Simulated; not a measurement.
# PtSeS monolayer, Janus: optical mode 3 E against strain, fitted and tested on a withheld row

System: PtSeS monolayer, Janus, 1 Pt, 1 S and 1 Se in the cell. From the study “PtSeS monolayer, Janus under biaxial strain in the plane of the sheet”.

Method: DFT PBEsol, scalar-relativistic, plane waves, PAW; PAW set soft_1. Settings shared by all rows: cutoff 420 eV. These are harmonic frequencies at zero temperature: anharmonic shifts, linewidths and thermal expansion are left out. Spin-orbit coupling is left out, which can matter for the heavy elements here. The starting cell was built on a prototype and not taken from a measurement. The PAW files were made for PBE; the program adapts parts of them to the functional of the run, but their partial waves stay those of PBE, an approximation that was not tested in this session. Only the zone centre was solved, so an instability at another wavevector cannot show here. In a sheet the LO-TO splitting vanishes at the zone centre, so no such term is missing here.

Optical modes are counted from below at rest and tracked from member to member by their patterns, and modes that stay within 0.3 cm⁻¹ of each other stand once; labels, where given, are those at rest; the cell is clamped and the atoms are relaxed.

The table, with one value held back:

```csv
strain (%),optical mode 3 E (cm⁻¹)
-3,311.83
-2,306.87
-1,301.30
0,295.20
1,288.61
2,281.62
3,?
4,266.73
5,258.99
```

Q: What optical mode 3 E should the row at strain = 3 % hold? Fit a suitable law to the other rows.

**Law.** A mode that keeps its pattern shifts smoothly with strain, linearly at first; a cubic holds the slope and its change. In symbols, ω = c0 + c1 x + c2 x² + c3 x³, x in %, with optical mode 3 E in cm⁻¹.

**Fit.** Least squares on 8 rows gives c0 = 295.193, c1 = -6.3621, c2 = -0.23629 and c3 = 0.012087.

```csv
strain (%),computed,fit,computed − fit
-3,311.83,311.826,0.004
-2,306.87,306.875,-0.005
-1,301.30,301.307,-0.007
0,295.20,295.193,0.007
1,288.61,288.607,0.003
2,281.62,281.620,0.000
4,266.73,266.738,-0.008
5,258.99,258.986,0.004
```

At zero strain the mode shifts by -6.36 cm⁻¹, or -2.16 %, for each percent of strain.

**Prediction.** At strain = 3 % the law predicts 274.306 cm⁻¹. The computed value is 274.31 cm⁻¹, within one unit of its last digit of the prediction. The row lies between fitted rows, so this is an interpolation. The miss is of the size of the rounding of the printed values.

Measured cost of this study's runs, whether or not they are used above (PBEsol, PtSeS, 3 atoms, cutoff 420 eV), all on 4 threads of Arm Neoverse V2, shared host:

| run | k-mesh | runs | wall time |
| --- | --- | --- | --- |
| cell relaxation | 6×6×1 | 1 | 11 s |
| cell relaxation | 9×9×1 | 2 | 9.7 to 12 s each |
| DFPT phonons | 9×9×1 | 9 | 37 to 51 s each |
| relaxation of atoms | 9×9×1 | 8 | 14 to 16 s each |

[Logs are printed without paths, hosts, clocks, repeated set-up lines and the standing remarks that a program may print on its own settings, such as how far it seeks lower states.]

[Hosts, paths, dates, database ids (printed as entryN), source tags and the programs' standing remarks are cut or masked in the printed files.]
